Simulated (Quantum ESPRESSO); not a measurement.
# Se on Al(110), longbridge start, 2x2 cell: work function, bands and core levels, part 2 of 7

Aim: how the adsorbate changes the work function, the valence spectrum and the core levels in Se on Al(110), longbridge start, 2x2 cell.

Quantum ESPRESSO 7.5; DFT, PBE, plane waves, ultrasoft GBRV pseudopotentials, scalar-relativistic.

So far, work function, upper face (eV): step 3 (the clean face: planar potential) 3.95.

## 4. Projected DOS and spectra

projwfc.x splits the states by atom and shell, which the spectra need, since each shell has its own cross section.

Input file projwfc.in:

```
&projwfc
  prefix = 'pes'
  outdir = './tmp'
  filpdos = 'pes'
  ngauss = 0
  degauss = 0.00735
  DeltaE = 0.05
  Emin = -29.76
  Emax = 12.24
/
```

The run is started by

```
$ OMP_NUM_THREADS=1 mpirun -n 4 projwfc.x -in projwfc.in > projwfc.out
```

The log of the run:

```text
[banner, memory and clock lines left out]
Program PROJWFC v.7.5 starts

          URL

     ./tmp/pes.save/

     IMPORTANT: XC functional enforced from input :
     Exchange-correlation= PBE
                           (   1   4   3   4   0   0   0)
     Any further DFT definition will be discarded
     Please, verify this is what you really want

     negative rho (up, down):  2.040E-04 0.000E+00

     Adding external electric field

     Computed dipole along edir(3) :
        Dipole               -0.0015 Ry au,         -0.0038 Debye
        Dipole field         -0.0000 Ry au,

        Potential amp.        0.0009 Ry
        Total length         37.5770 bohr

     Gaussian broadening (read from input): ngauss,degauss=   0    0.007350

     Calling projwave ....
     one sub-group per band group will be used

     linear algebra parallelized on   4 procs

  Problem Sizes
  natomwfc =           20
  nx       =           10
  nbnd     =           20
  nkstot   =           72
  npwx     =         1746
  nkb      =           45

     Atomic states used for projection
     (read from pseudopotential files):

     state #   1: atom   1 (Al ), wfc  1 (l=0 m= 1)
     state #   2: atom   1 (Al ), wfc  2 (l=1 m= 1)
     state #   3: atom   1 (Al ), wfc  2 (l=1 m= 2)
     state #   4: atom   1 (Al ), wfc  2 (l=1 m= 3)
     state #   5: atom   2 (Al ), wfc  1 (l=0 m= 1)
     state #   6: atom   2 (Al ), wfc  2 (l=1 m= 1)
     state #   7: atom   2 (Al ), wfc  2 (l=1 m= 2)
     state #   8: atom   2 (Al ), wfc  2 (l=1 m= 3)
     state #   9: atom   3 (Al ), wfc  1 (l=0 m= 1)
     state #  10: atom   3 (Al ), wfc  2 (l=1 m= 1)
     state #  11: atom   3 (Al ), wfc  2 (l=1 m= 2)
     state #  12: atom   3 (Al ), wfc  2 (l=1 m= 3)
     state #  13: atom   4 (Al ), wfc  1 (l=0 m= 1)
     state #  14: atom   4 (Al ), wfc  2 (l=1 m= 1)
     state #  15: atom   4 (Al ), wfc  2 (l=1 m= 2)
     state #  16: atom   4 (Al ), wfc  2 (l=1 m= 3)
     state #  17: atom   5 (Al ), wfc  1 (l=0 m= 1)
     state #  18: atom   5 (Al ), wfc  2 (l=1 m= 1)
     state #  19: atom   5 (Al ), wfc  2 (l=1 m= 2)
     state #  20: atom   5 (Al ), wfc  2 (l=1 m= 3)

 k =   0.0000000000  0.0000000000  0.0000000000
==== e(   1) =   -10.44574 eV ====
     psi = 0.263*[#   9]+0.206*[#   5]+0.189*[#  13]+0.101*[#   1]+0.083*[#  17]
          +0.053*[#   2]+0.047*[#  18]+0.029*[#  14]+0.024*[#   6]
    |psi|^2 = 0.994
==== e(   2) =    -8.70273 eV ====
     psi = 0.286*[#  10]+0.151*[#  17]+0.141*[#   1]+0.133*[#  13]+0.112*[#   5]
          +0.070*[#   6]+0.063*[#  14]+0.022*[#  18]+0.017*[#   2]
    |psi|^2 = 0.994
==== e(   3) =    -6.08708 eV ====
     psi = 0.253*[#  14]+0.244*[#   6]+0.212*[#  17]+0.194*[#   1]+0.063*[#   9]
          +0.009*[#   2]+0.008*[#  18]+0.005*[#   5]+0.004*[#  13]
    |psi|^2 = 0.994
==== e(   4) =    -3.24963 eV ====
     psi = 0.169*[#  18]+0.168*[#   2]+0.153*[#  17]+0.143*[#   1]+0.121*[#  10]
          +0.083*[#   6]+0.070*[#  14]+0.042*[#  13]+0.032*[#   5]
    |psi|^2 = 0.982
==== e(   5) =    -2.26894 eV ====
     psi = 0.358*[#  11]+0.275*[#   7]+0.234*[#  15]+0.074*[#   3]+0.054*[#  19]

    |psi|^2 = 0.996
==== e(   6) =    -0.83395 eV ====
     psi = 0.328*[#   9]+0.243*[#   5]+0.210*[#  13]+0.055*[#   1]+0.042*[#  17]

    |psi|^2 = 0.878
==== e(   7) =    -0.63576 eV ====
     psi = 0.305*[#  15]+0.261*[#   7]+0.211*[#  19]+0.208*[#   3]
    |psi|^2 = 0.986
==== e(   8) =    -0.54936 eV ====
     psi = 0.378*[#  18]+0.375*[#   2]+0.075*[#  14]+0.053*[#   6]+0.030*[#  17]
          +0.023*[#   1]+0.007*[#   5]+0.005*[#  13]+0.004*[#   9]
    |psi|^2 = 0.949
==== e(   9) =     0.94606 eV ====
     psi = 0.194*[#  10]+0.186*[#  13]+0.168*[#   5]+0.097*[#   6]+0.087*[#  14]
          +0.069*[#   1]+0.065*[#  17]+0.004*[#  18]
    |psi|^2 = 0.870
==== e(  10) =     1.95248 eV ====
     psi = 0.343*[#  19]+0.313*[#   3]+0.306*[#  11]+0.002*[#  15]+0.002*[#   7]

    |psi|^2 = 0.966
==== e(  11) =     2.25217 eV ====
     psi = 0.291*[#   2]+0.287*[#  18]+0.123*[#  10]+0.051*[#   6]+0.050*[#  13]
          +0.044*[#   5]+0.039*[#  14]+0.014*[#  17]+0.011*[#   1]
    |psi|^2 = 0.908
==== e(  12) =     3.54571 eV ====
     psi = 0.115*[#   9]+0.067*[#  14]+0.057*[#   6]+0.052*[#   1]+0.051*[#  17]
          +0.035*[#   2]+0.033*[#  18]+0.020*[#   5]+0.017*[#  13]
    |psi|^2 = 0.447
==== e(  13) =     4.03675 eV ====
     psi = 0.142*[#   9]+0.072*[#  14]+0.072*[#   6]+0.047*[#   1]+0.044*[#  17]
          +0.007*[#  18]+0.006*[#   5]+0.006*[#   2]+0.006*[#  13]
    |psi|^2 = 0.402
==== e(  14) =     4.54478 eV ====
     psi = 0.040*[#  14]+0.038*[#   6]+0.009*[#   5]+0.009*[#  13]+0.005*[#   2]
          +0.005*[#  17]+0.004*[#   1]+0.004*[#  18]
    |psi|^2 = 0.116
==== e(  15) =     4.93491 eV ====
     psi = 0.007*[#   2]+0.006*[#  18]+0.003*[#   9]+0.002*[#   6]+0.002*[#  14]

    |psi|^2 = 0.023
==== e(  16) =     5.03522 eV ====
     psi = 0.267*[#  19]+0.265*[#   3]+0.185*[#  15]+0.169*[#   7]
    |psi|^2 = 0.887
[...]
psi = 0.359*[#  12]+0.259*[#   8]+0.222*[#  16]+0.081*[#   4]+0.058*[#  20]

[...]
psi = 0.103*[#   6]+0.095*[#  14]+0.071*[#  10]+0.042*[#   1]+0.040*[#   5]
          +0.039*[#  13]+0.039*[#  17]+0.003*[#  18]+0.002*[#   2]
[...]
+0.013*[#  17]+0.012*[#  14]+0.001*[#   2]+0.001*[#  18]
[...]
k =   0.0000000000  0.1010152545  0.0000000000
[...]
+0.050*[#   2]+0.044*[#  18]+0.027*[#  14]+0.026*[#  12]+0.023*[#   6]
          +0.021*[#   8]+0.019*[#  16]+0.010*[#   4]+0.008*[#  20]
[...]
+0.066*[#   6]+0.059*[#  14]+0.022*[#  18]+0.017*[#   2]+0.013*[#  20]
          +0.012*[#   4]+0.011*[#  16]+0.009*[#   8]
[...]
+0.013*[#  20]+0.012*[#   4]+0.009*[#   2]+0.008*[#  18]+0.004*[#   5]
          +0.003*[#  13]+0.003*[#  12]
[...]
+0.081*[#   6]+0.067*[#  14]+0.042*[#  13]+0.032*[#   5]+0.010*[#  20]
          +0.009*[#   4]+0.001*[#  16]
[...]
+0.020*[#  12]+0.015*[#   8]+0.013*[#  16]+0.004*[#   4]+0.003*[#  20]

[...]
psi = 0.304*[#  15]+0.260*[#   7]+0.212*[#  19]+0.208*[#   3]
[...]
+0.019*[#   1]+0.006*[#   5]+0.004*[#  13]+0.004*[#  20]+0.004*[#   4]
          +0.002*[#   9]
[...]
+0.065*[#   1]+0.061*[#  17]+0.016*[#  16]+0.014*[#   8]+0.006*[#   4]
          +0.005*[#  20]+0.005*[#  18]
[...]
+0.040*[#  14]+0.037*[#   5]+0.012*[#  17]+0.010*[#   1]+0.008*[#  16]
          +0.007*[#   8]
[...]
psi = 0.255*[#  19]+0.252*[#   3]+0.175*[#  15]+0.159*[#   7]
[...]
+0.001*[#   1]+0.001*[#   8]+0.001*[#  17]
[...]
+0.004*[#  18]+0.004*[#  12]+0.003*[#   2]+0.002*[#   9]
[...]
k =   0.0000000000  0.3030457634  0.0000000000
[...]
+0.035*[#  20]+0.033*[#  18]+0.021*[#  14]+0.018*[#   6]
[...]
+0.038*[#  14]+0.022*[#  18]+0.018*[#   2]
[...]
+0.002*[#   8]+0.002*[#  16]+0.001*[#   5]
[...]
+0.032*[#   5]+0.012*[#  16]+0.009*[#   8]
[...]
+0.003*[#  16]+0.001*[#   1]
[...]
+0.004*[#  16]+0.003*[#   9]
[...]
+0.002*[#  14]+0.001*[#   6]
[...]
+0.003*[#   8]+0.002*[#  13]
[...]
psi = 0.239*[#  19]+0.234*[#   3]+0.162*[#  15]+0.144*[#   7]
[...]
k =   0.0000000000  0.4040610178  0.0000000000
[...]
+0.002*[#   8]+0.002*[#  16]
[...]
+0.002*[#  10]
[...]
+0.017*[#  17]+0.014*[#   6]
[...]
+0.009*[#  20]+0.005*[#  18]
[...]
psi = 0.330*[#  19]+0.300*[#   3]+0.251*[#  11]
[...]
+0.004*[#   8]+0.001*[#   4]
[...]
k =   0.0000000000  0.5050762723  0.0000000000
[...]
+0.015*[#  16]
[...]
psi = 0.266*[#  15]+0.223*[#   7]+0.222*[#  19]+0.220*[#   3]
[...]
+0.021*[#  14]
[...]
k =   0.0000000000  0.6060915267  0.0000000000
[...]
psi = 0.234*[#  15]+0.233*[#   3]+0.229*[#  19]+0.183*[#   7]
[...]
+0.005*[#  13]
[...]
psi = 0.234*[#  15]+0.216*[#   7]+0.183*[#  19]+0.103*[#   3]
[...]
psi = 0.264*[#   3]+0.258*[#  11]+0.215*[#  19]+0.014*[#  15]
[...]
+0.001*[#   1]
[...]
k =   0.0000000000 -0.7071067812  0.0000000000
[...]
+0.022*[#  14]
[...]
+0.047*[#  14]
[...]
psi = 0.635*[#  11]+0.169*[#   3]+0.117*[#  19]
[...]
psi = 0.495*[#   7]+0.438*[#  15]
[...]
psi = 0.389*[#  19]+0.363*[#   3]+0.003*[#  11]
[...]
+0.005*[#  17]
[...]
psi = 0.466*[#  15]+0.415*[#   7]
[...]
+0.054*[#  13]
[...]
psi = 0.359*[#  19]+0.326*[#   3]+0.310*[#  11]
[...]
k =   0.1000000000  0.0000000000  0.0000000000
[...]
+0.001*[#  11]
[...]
k =   0.1000000000  0.1010152545  0.0000000000
[...]
k =   0.1000000000  0.2020305089  0.0000000000
[...]
k =   0.1000000000  0.3030457634  0.0000000000
[...]
k =   0.1000000000  0.4040610178  0.0000000000
[...]
k =   0.1000000000  0.5050762723  0.0000000000
[...]
k =   0.1000000000  0.6060915267  0.0000000000
[...]
k =   0.1000000000 -0.7071067812  0.0000000000
[...]
k =   0.1000000000 -0.6060915267  0.0000000000
[...]
+0.002*[#  14]
[...]
k =   0.1000000000 -0.5050762723  0.0000000000
[...]
+0.001*[#  13]
[...]
+0.002*[#  15]
[...]
+0.001*[#   1]
[...]
k =   0.1000000000 -0.4040610178  0.0000000000
[...]
+0.027*[#  14]+0.021*[#  18]+0.017
[... cut ...]
[...]
+0.002*[#  10]+0.002*[#   2]+0.002*[#  12]+0.001*[#   8]
[...]
+0.002*[#   3]+0.001*[#   4]+0.001*[#   9]
[...]
+0.001*[#  13]
[...]
+0.003*[#   3]+0.002*[#   9]+0.002*[#   6]
[...]
+0.004*[#  10]+0.004*[#  16]+0.002*[#  17]+0.001*[#   1]
[...]
k =   0.4000000000  0.4040610178  0.0000000000
[...]
+0.019*[#  18]+0.017*[#  19]+0.012*[#  14]+0.011*[#   6]
[...]
+0.006*[#  18]+0.005*[#   4]+0.003*[#   7]
[...]
+0.004*[#  20]+0.003*[#  17]+0.003*[#   4]+0.002*[#   1]
[...]
+0.016*[#  19]+0.002*[#  20]
[...]
+0.006*[#  13]+0.001*[#   8]+0.001*[#  16]
[...]
+0.002*[#  12]+0.002*[#   8]+0.002*[#  20]+0.001*[#  19]
[...]
+0.003*[#   8]+0.002*[#  16]
[...]
k =   0.4000000000  0.5050762723  0.0000000000
[...]
+0.016*[#   3]+0.012*[#  19]+0.011*[#  14]+0.010*[#   6]
[...]
+0.002*[#  18]+0.002*[#   2]
[...]
+0.001*[#  15]
[...]
+0.006*[#  15]+0.005*[#  11]
[...]
+0.002*[#  10]+0.002*[#   9]
[...]
+0.001*[#  12]
[...]
+0.014*[#  19]+0.012*[#   2]+0.003*[#   6]
[...]
+0.017*[#  19]+0.015*[#  10]+0.012*[#   3]
[...]
+0.033*[#   1]+0.027*[#  15]+0.025*[#   7]
[...]
+0.003*[#   7]+0.001*[#  16]+0.001*[#  15]
[...]
|psi|^2 = 0.946
==== e(  14) =     3.38365 eV ====
     psi = 0.260*[#   9]+0.189*[#  18]+0.170*[#   2]+0.040*[#   4]+0.040*[#  20]
[...]
|psi|^2 = 0.852
==== e(  15) =     4.29810 eV ====
     psi = 0.138*[#  14]+0.133*[#   3]+0.126*[#  19]+0.124*[#   6]+0.111*[#  11]
[...]
+0.026*[#   1]+0.023*[#   5]+0.021*[#  13]+0.002*[#  15]
    |psi|^2 = 0.901
==== e(  16) =     4.87284 eV ====
     psi = 0.153*[#  15]+0.138*[#   7]+0.124*[#   2]+0.122*[#  18]+0.096*[#   4]
[...]
+0.003*[#  16]+0.003*[#   8]
    |psi|^2 = 0.839
==== e(  17) =     5.91309 eV ====
     psi = 0.139*[#  11]+0.083*[#  19]+0.080*[#   3]+0.042*[#  16]+0.040*[#   8]
          +0.022*[#   5]+0.018*[#  13]+0.015*[#  18]+0.013*[#   7]+0.010*[#  15]
          +0.008*[#   9]+0.007*[#   2]+0.003*[#   4]+0.003*[#  12]+0.002*[#  20]
          +0.002*[#  17]+0.001*[#  14]
    |psi|^2 = 0.488
==== e(  18) =     6.09944 eV ====
     psi = 0.280*[#  10]+0.090*[#   2]+0.082*[#  18]+0.053*[#   1]+0.047*[#  17]
          +0.022*[#   4]+0.016*[#  20]+0.006*[#   7]+0.006*[#   6]+0.006*[#  19]
          +0.006*[#  14]+0.006*[#   3]+0.002*[#  15]+0.001*[#   5]
    |psi|^2 = 0.625
==== e(  19) =     7.55255 eV ====
     psi = 0.147*[#  14]+0.143*[#   6]+0.076*[#  19]+0.059*[#   3]+0.040*[#  16]
          +0.023*[#  15]+0.022*[#   8]+0.020*[#   5]+0.020*[#  18]+0.012*[#  13]
          +0.010*[#   2]+0.006*[#   4]+0.006*[#   7]+0.005*[#  20]+0.005*[#  17]
          +0.002*[#  11]+0.001*[#   1]
    |psi|^2 = 0.600
==== e(  20) =     7.57771 eV ====
     psi = 0.055*[#   6]+0.042*[#  14]+0.039*[#   3]+0.022*[#   8]+0.011*[#  13]
          +0.011*[#  19]+0.007*[#   2]+0.007*[#   7]+0.004*[#  11]+0.004*[#  18]
          +0.004*[#  20]+0.004*[#   1]+0.003*[#  16]+0.002*[#  15]+0.002*[#   5]
          +0.001*[#   9]
    |psi|^2 = 0.221

 k =   0.4000000000  0.6060915267  0.0000000000
==== e(   1) =    -5.75368 eV ====
     psi = 0.149*[#  12]+0.133*[#   9]+0.103*[#   8]+0.092*[#  16]+0.078*[#   5]
          +0.071*[#  13]+0.056*[#  11]+0.052*[#   7]+0.045*[#  15]+0.040*[#   1]
          +0.038*[#   4]+0.030*[#  17]+0.029*[#
```

Elapsed: 1.3 s, on 4 MPI ranks of Arm Neoverse V1, shared host; 5 s of CPU time.

This step gave:

```
zero of energy                                 : Fermi level
share of occupied states in no projected shell : 0.0159 of the occupied states in the window
DOS at the Fermi level                         : 1.224 states/eV/cell
```

Maxima picked by a test of local sharpness, so broad peaks and shoulders can be missing; peaks within 0.45 eV of a curve's cut are left out. Valence peaks, by row:

| photon energy (eV) | binding energy (eV) | height (% of the maximum within 13 eV) | main shell | its share (%) |
| --- | --- | --- | --- | --- |
| 21.2 | 7.285 | 55.46 | Al 3s | 83.48 |
| 21.2 | 4.785 | 90.37 | Al 3s | 84.54 |
| 21.2 | 3.235 | 100 | Al 3s | 79.83 |
| 21.2 | 1.785 | 89.81 | Al 3s | 73.15 |
| 21.2 | 0.7846 | 99.73 | Al 3s | 77.97 |
| 60 | 7.235 | 44.35 | Al 3s | 50.96 |
| 60 | 4.785 | 72.13 | Al 3s | 52.8 |
| 60 | 3.135 | 91.69 | Al 3p | 57.48 |
| 60 | 2.735 | 91.7 | Al 3p | 61.52 |
| 60 | 1.885 | 96.13 | Al 3p | 65.84 |
| 60 | 0.5346 | 100 | Al 3p | 62.42 |
| 1487 | 8.185 | 53.7 | Al 3s | 90.05 |
| 1487 | 7.335 | 56.42 | Al 3s | 88.9 |
| 1487 | 4.785 | 92.05 | Al 3s | 89.63 |
| 1487 | 3.235 | 100 | Al 3s | 86.36 |
| 1487 | 1.785 | 87 | Al 3s | 81.28 |
| 1487 | 0.7846 | 98.89 | Al 3s | 85.09 |
| 5950 | 8.185 | 55.46 | Al 3s | 97.87 |
| 5950 | 7.335 | 57.68 | Al 3s | 97.6 |
| 5950 | 4.785 | 94.71 | Al 3s | 97.78 |
| 5950 | 3.235 | 100 | Al 3s | 97 |
| 5950 | 1.735 | 82.87 | Al 3s | 95.73 |
| 5950 | 1.535 | 82.67 | Al 3s | 96.09 |
| 5950 | 0.8346 | 98.01 | Al 3s | 96.77 |
| 5950 | 0.3846 | 95.01 | Al 3s | 96.56 |
| 8048 | 8.185 | 55.59 | Al 3s | 98.49 |
| 8048 | 7.335 | 57.77 | Al 3s | 98.29 |
| 8048 | 4.785 | 94.92 | Al 3s | 98.42 |
| 8048 | 3.235 | 100 | Al 3s | 97.86 |
| 8048 | 1.735 | 82.54 | Al 3s | 96.95 |
| 8048 | 1.535 | 82.43 | Al 3s | 97.21 |
| 8048 | 0.8346 | 97.95 | Al 3s | 97.7 |
| 8048 | 0.3846 | 94.88 | Al 3s | 97.55 |

The spectra weight each projected shell by its atomic cross section (Dirac–Hartree–Slater) and angular factor, for linear light with the analyser at 10° from the polarisation. Broadening, on top of any smearing of the DOS itself: a Gaussian of 0.3 eV and a Lorentzian of 0.1 eV plus 0.08 times the binding energy (full widths), Fermi edge at 300 K. Each atom is damped by exp[−depth/(λ cos θ)], θ = 60° from the normal, λ from the universal curve. Curves are cut 10 eV under the photon energy, above any shell that the free atom's threshold puts out of reach, or at the lower edge of the window: 11 eV at 21.2 eV, 11 eV at 60 eV, 11 eV at 1486.7 eV, 11 eV at 5950 eV and 11 eV at 8047.8 eV. Dipole terms alone, which is rough above 3 keV; no background, satellites or final-state effects.

How the area divides among the shells (%):

| shell | 21.2 eV | 60 eV | 1486.7 eV | 5950 eV | 8047.8 eV |
| --- | --- | --- | --- | --- | --- |
| Al 3s | 81.3 | 46.2 | 87.4 | 97.2 | 98.0 |
| Al 3p | 18.7 | 53.8 | 12.6 | 2.8 | 2.0 |

Cross sections used, in Mb an electron:

| shell | 21.2 eV | 60 eV | 1486.7 eV | 5950 eV | 8047.8 eV |
| --- | --- | --- | --- | --- | --- |
| Al 3s | 0.15 | 0.11 | 3.5e-4 | 1.0e-5 | 4.3e-6 |
| Al 3p | 0.070 | 0.084 | 4.0e-5 | 3.1e-7 | 1.0e-7 |

The DOS rests on a finite mesh, so a small value at the Fermi level is uncertain. At the Fermi level the DOS is 1.22 states/eV a cell, and on the broadened curves Al 3p holds 65 % of the total there.

(Continued in part 3 of 7.)

[Logs are printed without paths, hosts, clocks, repeated set-up lines and the standing remarks that a program may print on its own settings, such as how far it seeks lower states.]

[Hosts, paths, dates, database ids (printed as entryN), source tags and the programs' standing remarks are cut or masked in the printed files.]

[Maps of the electrostatic potential energy from the unnamed code leave out the sawtooth potential of an applied field or a dipole correction, so their vacuum need not be flat; work functions include it.]
